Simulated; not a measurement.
# TiS2 monolayer (1T) under uniaxial strain along a, the zigzag direction, with the width clamped, part 2 of 3

Aim: how do the optical modes of TiS2 monolayer (1T) shift and split under this strain?

DFT LDA, scalar-relativistic, plane waves, PAW; PAW set soft_1.

So far: Starting point; Relaxation.

### 2. Relaxation (continued)

ELF in the ac plane at fractional y = 0.000, with atoms of Ti within 0.2 Å of it. It is the smooth field of the valence electrons, not physical close to the nuclei.

Values, 24 rows by 14 columns, each cell a mean:
```
0.00 0.00 0.00 0.00 0.00 0.00 0.00 0.00 0.00 0.00 0.00 0.00 0.00 0.00
0.00 0.00 0.00 0.00 0.00 0.00 0.00 0.00 0.00 0.00 0.00 0.00 0.00 0.00
0.00 0.00 0.00 0.00 0.00 0.00 0.00 0.00 0.00 0.00 0.00 0.00 0.00 0.00
0.00 0.00 0.00 0.00 0.00 0.00 0.00 0.00 0.00 0.00 0.00 0.00 0.00 0.00
0.00 0.00 0.00 0.00 0.00 0.00 0.00 0.00 0.00 0.00 0.00 0.00 0.00 0.00
0.00 0.00 0.00 0.00 0.00 0.00 0.00 0.00 0.00 0.00 0.00 0.00 0.00 0.00
0.00 0.00 0.00 0.00 0.00 0.00 0.00 0.00 0.00 0.00 0.00 0.00 0.00 0.00
0.00 0.00 0.00 0.00 0.00 0.00 0.00 0.00 0.00 0.00 0.00 0.00 0.00 0.00
0.00 0.00 0.00 0.00 0.00 0.00 0.00 0.00 0.00 0.00 0.00 0.00 0.00 0.00
0.00 0.00 0.00 0.00 0.00 0.00 0.00 0.00 0.00 0.00 0.00 0.00 0.00 0.00
0.00 0.00 0.00 0.00 0.00 0.00 0.00 0.00 0.00 0.00 0.00 0.00 0.00 0.00
0.00 0.00 0.00 0.00 0.00 0.00 0.00 0.00 0.00 0.00 0.00 0.00 0.00 0.00
0.00 0.00 0.00 0.00 0.01 0.01 0.02 0.02 0.02 0.01 0.01 0.00 0.00 0.00
0.01 0.02 0.04 0.09 0.20 0.32 0.40 0.42 0.39 0.29 0.18 0.08 0.04 0.02
0.07 0.10 0.20 0.40 0.62 0.74 0.78 0.79 0.78 0.72 0.58 0.36 0.18 0.09
0.56 0.59 0.54 0.35 0.20 0.30 0.41 0.45 0.40 0.27 0.22 0.39 0.56 0.59
0.32 0.33 0.32 0.32 0.42 0.57 0.66 0.68 0.65 0.54 0.39 0.32 0.32 0.33
0.05 0.07 0.15 0.30 0.49 0.64 0.70 0.72 0.70 0.61 0.46 0.27 0.13 0.07
0.00 0.01 0.01 0.02 0.06 0.11 0.15 0.16 0.14 0.09 0.05 0.02 0.01 0.00
0.00 0.00 0.00 0.00 0.00 0.00 0.00 0.00 0.00 0.00 0.00 0.00 0.00 0.00
0.00 0.00 0.00 0.00 0.00 0.00 0.00 0.00 0.00 0.00 0.00 0.00 0.00 0.00
0.00 0.00 0.00 0.00 0.00 0.00 0.00 0.00 0.00 0.00 0.00 0.00 0.00 0.00
0.00 0.00 0.00 0.00 0.00 0.00 0.00 0.00 0.00 0.00 0.00 0.00 0.00 0.00
0.00 0.00 0.00 0.00 0.00 0.00 0.00 0.00 0.00 0.00 0.00 0.00 0.00 0.00
```
Columns run along a (3.3 Å), rows up along c (29.5 Å). Atoms in or near the plane, at fractional coordinates: Ti at (0.00, 0.34).

### 3. Tight relaxation

Phonons need small forces and stress, so the relaxation is finished with tight tolerances on 15×15×1 k points.

The input, input.yaml:

```yaml
crystal:
  lattice:
    - [3.3209114587, 0.0, 0.0]
    - [-1.6604557294, 2.875993687, 0.0]
    - [0.0, 0.0, 29.504]
  atoms:
    - { symbol: Ti, position: [0.0, 0.0, 0.3389370933] }
    - { symbol: S, position: [0.3333333333, 0.6666666667, 0.3868888153] }
    - { symbol: S, position: [0.6666666667, 0.3333333333, 0.2909853713] }
  periodic: [true, true, false]
kpoints:
  mp_grid: { grid: [15, 15, 1] }
hamiltonian:
  xc: lda
  pseudopotentials: { kind: paw, paw: { folder: soft_1 }, xc_functional: pbe }
scf:
  occupations: { method: methfessel_paxton, width: 0.2 }
output:
  forces: true
  stress: true
  eigenvalues: true
relax:
  adjacent_minimum: "off"
  f_tol: 0.001
  max_steps: 60
  cell: { stress_2d_tol: 0.002 }
```

On the command line:

```
dft run input.yaml --threads 4 --pin off --max-ram 16384MiB --backend cpu --events-out ev --progress --plain --runs-dir out
```

Numbers of over 12 decimals in the logs are rounded to 6 here.

The log of the run:

```text
[...]
Crystal: 3 atoms, lattice volume = 281.790 Å³
Basis set: ecut = 420 eV, 5583 PW (Γ)
Bands: 16, of which v1, the nominal top of the filled ones, is band 12 counted from 1 (11 counted from 0)
Symmetry: 12 space group operations
[...]
k-points: 27 of 225
[...]
--- Relaxed structure (4 steps of the walk, 4 accepted, 1 SCFs on fresh bases) ---
[...]
cell:  # Å, volume = 281.6526 Å³
    - [3.320100, 2.886050399816416e-11, 0]
    - [-1.660050, 2.875291, 0]
    - [0, 0, 29.504]
  atoms:
    - { symbol: Ti, position: [0, 0, 0.338937] }
    - { symbol: S, position: [0.333333, 0.666667, 0.386907] }
    - { symbol: S, position: [0.666667, 0.333333, 0.290967] }
[key lines of the parts left out:]
SCF converged after 8 iterations
Free energy (F): -4193.312215 eV
Fermi energy:    -5.946869 eV
P = ½ c Tr σ = 0.0000 N/m
```

Wall time 13 s (4 threads of Arm Neoverse V1, shared host); peak memory 0.57 GiB; 49 s of CPU time.

Little changed from the start: no atom moved by 0.005 Å and no cell edge by 0.1 %.

This step gave:

- area per atom: 3.182 Å²

The largest force component left is 0.0062 meV/Å, within the tolerances set.

### 4. Zone-centre response at rest

Phonons follow from the second derivative of the energy, found here by linear response.

The modes at rest are the reference of the series.

input.yaml, the sections that differ from step 3:

```yaml
crystal:
  lattice:
    - [3.3200996716, 0.0, 0.0]
    - [-1.6600498358, 2.8752906586, 0.0]
    - [0.0, 0.0, 29.504]
  atoms:
    - { symbol: Ti, position: [0.0, 0.0, 0.3389370933] }
    - { symbol: S, position: [0.3333333333, 0.6666666667, 0.3869074204] }
    - { symbol: S, position: [0.6666666667, 0.3333333333, 0.2909667662] }
  periodic: [true, true, false]
output:
  eigenvalues: true
phonons:
  method: dfpt
# kpoints, hamiltonian, scf: as in step 3
# relax: removed
```

The log of the run:

```text
Warning: crystal.symmetry: narrowed to the stabiliser of the run's FFT grids — unitary ops 12 → 6. A phonons.method: dfpt run fills in the rows of the dynamical matrix that it does not solve by its symmetry operations, which is exact only for operations that map its FFT grids onto themselves: filled in by any other, the frequencies could depend on the order in which like atoms are typed, or, by more than the grids' own error, on where the crystal sits among the grids' points. Excluded: 6 operations. The run can therefore solve more perturbations, solve them on more k-points, or both, and cost more. [rest of the remark cut]
[...]
Crystal: 3 atoms, lattice volume = 281.653 Å³
Basis set: ecut = 420 eV, 5583 PW (Γ), exchange–correlation on 48×48×400 points (8 copies of the dense FFT grid, shifted against one another)
Bands: 16, of which v1, the nominal top of the filled ones, is band 12 counted from 1 (11 counted from 0)
Symmetry: 12 space group operations
k-points: 64 of 225 (irreducible under 2 space group operations, time reversal used)
[...]
SCF iter   1: F=—  HF=-4194.246704 eV  |F-HF|=—  |Δ(HF+E_count)|=         —  Δρ=2.96e-2  dr2=3.15e0  ethr=3.10e-3  ⟨swp⟩=15.9  Hψ=10573  notcnv=0
[...]
SCF iter  12: F=-4193.312176 eV  HF=-4193.312176 eV  |F-HF|=3.91e-11  |Δ(HF+E_count)|=  8.19e-11  S|Δr|=    0.00e0  Δρ=8.53e-9  dr2=2.35e-13  ethr=1.00e-12  ⟨swp⟩=12.8  Hψ=9758  notcnv=0
SCF 1 converged in 12 iterations: F = -4193.312176 eV  dr2 = 2.35e-13
[...]
DFPT response loops at Γ: preconditioner auto → none (partly filled bands, converged f_vac=0.771); β = 0.50; Broyden in place of MSR1
SCF converged after 12 iterations
[...]
Free energy (F): -4193.312176 eV
[...]
Internal energy: -4193.313910 eV  (E = F + TS)
E sigma→0 (E₀):  -4193.312609 eV
Entropy (-TS):   0.001734 eV (0.578 meV/atom)
Fermi energy:    -5.946909 eV
Step filling:    the computed levels leave a gap of 0.0000 eV = 0.0 smearing widths at the electron count; against every level under it full and every level over it empty, smearing changes F+E_penalty+E_count by -0.091 meV and its σ→0 estimate by -0.525 meV
[...]
--- Band table (eV; the first three rows and the last of 64) ---
  k-point 0: bands = [... 8 lower, -8.6675, -7.4667, -5.6720, -5.6720, -5.4209, -5.4209, -4.8473, -1.9603]
  k-point 1: bands = [... 8 lower, -8.6460, -7.2860, -6.2736, -6.0574, -5.2334, -5.0462, -4.7009, -2.1941]
  k-point 2: bands = [... 8 lower, -8.5913, -7.2119, -6.9984, -6.5025, -5.2678, -4.6410, -4.4287, -2.6172]
  k-point 63: bands = [... 8 lower, -8.9744, -8.8370, -8.5687, -7.6278, -4.9178, -4.3540, -3.9445, -2.9196]
--- Phonons (Γ-DFPT): 6 representative perturbations + reference, on 64 of 225 k-points (Σ response iterations 31) ---
  ASR residual: 7.394e-5 → 0.000e0 eV/Å²; symmetrization residual: 2.651e-5 eV/Å²
  The last average, over the group as it would stand without the narrowing to the FFT grids, took up to 1.114e-6 eV/Å² of the zone centre's force constants
  ASR residual per site (eV/Å²): 7.39e-5 3.67e-5 3.73e-5
  Γ frequencies (cm⁻¹): 0.00 0.00 0.00 179.04 179.04 246.38 246.38 333.17 389.23
  non-analytic LO–TO correction: not included (Born effective charges unavailable; polar crystals: no LO–TO splitting at Γ)
```

The job ended after 67 s (4 threads; peak memory 1.3 GiB).

This step gave:

```
sum-rule residual before enforcement                    : 7.39e-5 eV/Å²
point group                                             : -3m
highest optical mode at the zone centre (no LO-TO term) : 389.2 cm⁻¹
lowest optical zone-centre mode                         : 179.0 cm⁻¹
```

Patterns of degenerate modes are one choice out of their space. Modes at Γ, with each element's share of the kinetic energy:

```
mode  frequency (cm⁻¹)  symmetry  Ti %  S %
   1               0.0  acoustic    43   57
   2               0.0  acoustic    43   57
   3               0.0  acoustic    43   57
   4             179.0        Eu    57   43
   5             179.0        Eu    57   43
   6             246.4        Eg     0  100
   7             246.4        Eg     0  100
   8             333.2       A1g     0  100
   9             389.2       A2u    57   43
```

Displacements in mode 4 (179.0 cm⁻¹), the largest set to 1:
```
Ti1  0.00  1.00  0.00
S2   0.00 -0.75  0.00
S3   0.00 -0.75  0.00
```

Displacements in mode 9 (389.2 cm⁻¹), the largest set to 1:
```
Ti1  0.00  0.00  1.00
S2   0.00  0.00 -0.75
S3   0.00  0.00 -0.75
```

Before it was imposed, the acoustic sum rule was missed by 7.4e-5 eV/Å². Small misses are needed for a sound result but don't prove that mesh and cutoff are converged. The lowest optical mode is real, 179 cm⁻¹.

### 5. A member of the series: uniaxial strain of +5 % along a, the zigzag direction, with the width clamped

The cell takes a uniaxial strain of +5 % along a, the zigzag direction, with the width clamped. The cell is held, and the atoms relax in it.

input.yaml, the sections that differ from step 4:

```yaml
crystal:
  lattice:
    - [3.4861046551, 0.0, 0.0]
    - [-1.7430523276, 2.8752906586, 0.0]
    - [0.0, 0.0, 29.504]
  atoms:
    - { symbol: Ti, position: [0.0, 0.0, 0.3389370933] }
    - { symbol: S, position: [0.3360414392, 0.6720828784, 0.3859316793] }
    - { symbol: S, position: [0.6639585608, 0.3279171216, 0.2919425073] }
  periodic: [true, true, false]
output:
  forces: true
  stress: true
  eigenvalues: true
relax:
  adjacent_minimum: "off"
  f_tol: 0.001
  max_steps: 60
# kpoints, hamiltonian, scf: as in step 4
# phonons: removed
```

The log of the run:

```text
[...]
--- Relaxed structure (4 steps of the walk, 4 accepted, 0 SCFs on fresh bases) ---
  F+E_penalty+E_count = -4193.25472883 eV   max|allowed force component| = 1.932e-5 eV/Å
  cell:  # Å, volume = 295.7352 Å³
    - [3.4861046551, 3.031085124295225e-11, 0.0]
    - [-1.743052327575, 2.875291, 0.0]
    - [0.0, 0.0, 29.504]
  atoms:
    - { symbol: Ti, position: [0, 0, 0.338937] }
    - { symbol: S, position: [0.336655, 0.673310, 0.385689] }
    - { symbol: S, position: [0.663345, 0.326690, 0.292185] }
[key lines of the parts left out:]
SCF converged after 6 iterations
Free energy (F): -4193.254729 eV
Fermi energy:    -5.955646 eV
P = ½ c Tr σ = -2.2040 N/m
```

The job ended after 21 s (4 threads; peak memory 0.67 GiB; 82 s of CPU time).

The steps of the relaxation:

```csv
step,energy less that of the first step (eV),largest force component (eV/Å)
1,0.0000,0.0867
2,-0.0007,0.0146
3,-0.0007,0.0036
4,-0.0007,0.0000
```

The run keeps the 4 symmetry operations that it works with, so distortions that break them were not tested.

Final coordinates:

```xyz
3
Lattice="3.4861 0.0000 0.0000 -1.7431 2.8753 0.0000 0.0000 0.0000 29.5040" Properties=species:S:1:pos:R:3
Ti    0.0000    0.0000   10.0000
S     0.0000    1.9360   11.3794
S     1.7431    0.9393    8.6206
```

This step gave:

| Quantity | Value |
| --- | --- |
| area per atom | 3.341 Å² |

The largest force component left is 0.019 meV/Å.

### 6. Modes of this member: uniaxial strain of +5 % along a, the zigzag direction, with the width clamped

The zone-centre modes follow for uniaxial strain of +5 % along a, the zigzag direction, with the width clamped.

input.yaml, the sections that differ from step 5:

```yaml
crystal:
  lattice:
    - [3.4861046551, 0.0, 0.0]
    - [-1.7430523276, 2.8752906586, 0.0]
    - [0.0, 0.0, 29.504]
  atoms:
    - { symbol: Ti, position: [0.0, 0.0, 0.3389370933] }
    - { symbol: S, position: [0.3366549193, 0.6733098385, 0.3856894823] }
    - { symbol: S, position: [0.6633450807, 0.3266901615, 0.2921847043] }
  periodic: [true, true, false]
output:
  eigenvalues: true
phonons:
  method: dfpt
# kpoints, hamiltonian, scf: as in step 5
# relax: removed
```

The log of the run:

```text
[...]
Crystal: 3 atoms, lattice volume = 295.735 Å³
Basis set: ecut = 420 eV, 5799 PW (Γ), exchange–correlation on 48×48×400 points (8 copies of the dense FFT grid, shifted against one another)
Bands: 16, of which v1, the nominal top of the filled ones, is band 12 counted from 1 (11 counted from 0)
Symmetry: 4 space group operations
k-points: 64 of 225 (irreducible under 2 space group operations, time reversal used)
[...]
SCF iter   1: F=—  HF=-4194.225019 eV  |F-HF|=—  |Δ(HF+E_count)|=         —  Δρ=3.06e-2  dr2=3.51e0  ethr=3.10e-3  ⟨swp⟩=15.4  Hψ=10298  notcnv=0
[...]
SCF iter  12: F=-4193.254693 eV  HF=-4193.254693 eV  |F-HF|=4.73e-11  |Δ(HF+E_count)|=  3.09e-10  S|Δr|=    0.00e0  Δρ=1.33e-8  dr2=1.10e-12  ethr=1.00e-12  ⟨swp⟩=12.8  Hψ=7829  notcnv=0
SCF 1 converged in 12 iterations: F = -4193.254693 eV  dr2 = 1.10e-12
[...]
SCF converged after 12 iterations
[...]
Free energy (F): -4193.254693 eV
[...]
Internal energy: -4193.258391 eV  (E = F + TS)
E sigma→0 (E₀):  -4193.255617 eV
Entropy (-TS):   0.003699 eV (1.233 meV/atom)
Fermi energy:    -5.955680 eV
[...]
--- Band table (eV; the first three rows and the last of 64) ---
  k-point 0: bands = [... 8 lower, -8.7695, -7.3294, -6.0846, -5.7920, -5.7176, -5.4937, -4.8382, -2.1969]
  k-point 1: bands = [... 8 lower, -8.9632, -7.1594, -6.4459, -6.3225, -5.3689, -5.3301, -4.7387, -2.3234]
  k-point 2: bands = [... 8 lower, -8.9626, -7.2040, -6.9053, -6.8749, -5.3300, -4.9566, -4.5427, -2.7272]
  k-point 63: bands = [... 8 lower, -9.0705, -8.8942, -8.4995, -7.5372, -5.0337, -4.5410, -4.3948, -2.9944]
[...]
ASR residual: 5.714e-5 → 0.000e0 eV/Å²; symmetrization residual: 8.976e-6 eV/Å²
[...]
ASR residual per site (eV/Å²): 5.71e-5 2.66e-5 2.39e-5
  Γ frequencies (cm⁻¹): 0.00 0.00 0.00 144.30 146.87 241.13 248.72 325.62 368.43
[...]
```

Run time: 1.7 min. Hardware: 4 threads; peak memory 1.3 GiB; 6.6 min of CPU time.

Numbers from this step:

```yaml
sum_rule_residual_before_enforcement: 5.71e-5 eV/Å²
point_group: 2/m
highest_optical_mode_at_the_zone_centre_no_lo_to_term: 368.4 cm⁻¹
lowest_optical_zone_centre_mode: 144.3 cm⁻¹
```

Patterns of degenerate modes are one choice out of their space. Modes at Γ, with each element's share of the kinetic energy:

| mode | frequency (cm⁻¹) | symmetry | Ti % | S % |
| --- | --- | --- | --- | --- |
| 1 | 0.0 | acoustic | 43 | 57 |
| 2 | 0.0 | acoustic | 43 | 57 |
| 3 | 0.0 | acoustic | 43 | 57 |
| 4 | 144.3 | Au | 57 | 43 |
| 5 | 146.9 | Bu | 57 | 43 |
| 6 | 241.1 | Bg | 0 | 100 |
| 7 | 248.7 | Ag | 0 | 100 |
| 8 | 325.6 | Ag | 0 | 100 |
| 9 | 368.4 | Bu | 57 | 43 |

Displacements in mode 4 (144.3 cm⁻¹), the largest set to 1:
```
Ti1  1.00  0.00  0.00
S2  -0.75  0.00  0.00
S3  -0.75  0.00  0.00
```

Displacements in mode 5 (146.9 cm⁻¹), the largest set to 1:
```
Ti1  0.00  1.00 -0.11
S2   0.00 -0.75  0.08
S3   0.00 -0.75  0.08
```

The lowest optical mode is real, 144 cm⁻¹, and the highest lies at 368.4 cm⁻¹.

For the highest optical mode at the zone centre (no LO-TO term), step 4 gave 389 cm⁻¹; this run, with strain 5 %, gives 368 cm⁻¹ (-5 %).

### 7. Relaxation of a member: uniaxial strain of -3 % along a, the zigzag direction, with the width clamped

The cell takes a uniaxial strain of -3 % along a, the zigzag direction, with the width clamped. The cell is held, and the atoms relax in it.

input.yaml, the sections that differ from step 6:

```yaml
crystal:
  lattice:
    - [3.2204966814, 0.0, 0.0]
    - [-1.6102483407, 2.8752906586, 0.0]
    - [0.0, 0.0, 29.504]
  atoms:
    - { symbol: Ti, position: [0.0, 0.0, 0.3389370933] }
    - { symbol: S, position: [0.3318085651, 0.6636171303, 0.3874244766] }
    - { symbol: S, position: [0.6681914349, 0.3363828697, 0.29044971] }
  periodic: [true, true, false]
output:
  forces: true
  stress: true
  eigenvalues: true
relax:
  adjacent_minimum: "off"
  f_tol: 0.001
  max_steps: 60
# kpoints, hamiltonian, scf: as in step 6
# phonons: removed
```

The log of the run:

```text
[...]
Crystal: 3 atoms, lattice volume = 273.203 Å³
Basis set: ecut = 420 eV, 5415 PW (Γ)
Bands: 16, of which v1, the nominal top of the filled ones, is band 12 counted from 1 (11 counted from 0)
Symmetry: 4 space group operations
[...]
k-points: 64 of 225
[...]
--- Relaxed structure (4 steps of the walk, 4 accepted, 0 SCFs on fresh bases) ---
  F+E_penalty+E_count = -4193.28995310 eV   max|allowed force component| = 2.979e-5 eV/Å
  cell:  # Å, volume = 273.2030 Å³
    - [3.2204966814, 0.0, 0.0]
    - [-1.6102483407, 2.8752906586, 0.0]
    - [0.0, 0.0, 29.504]
  atoms:
    - { symbol: Ti, position: [0.0, 0.0, 0.338937] }
    - { symbol: S, position: [0.330995, 0.661990, 0.387686] }
    - { symbol: S, position: [0.669005, 0.338010, 0.290189] }
[key lines of the parts left out:]
SCF converged after 5 iterations
Free energy (F): -4193.289953 eV
Fermi energy:    -5.922223 eV
P = ½ c Tr σ = 1.5069 N/m
```

Wall time 20 s (4 threads); peak memory 0.65 GiB; 75 s of CPU time.

(Continued in part 3 of 3.)

[Logs are printed without paths, hosts, clocks, repeated set-up lines and the standing remarks that a program may print on its own settings, such as how far it seeks lower states.]

[Hosts, paths, dates, database ids (printed as entryN), source tags and the programs' standing remarks are cut or masked in the printed files.]
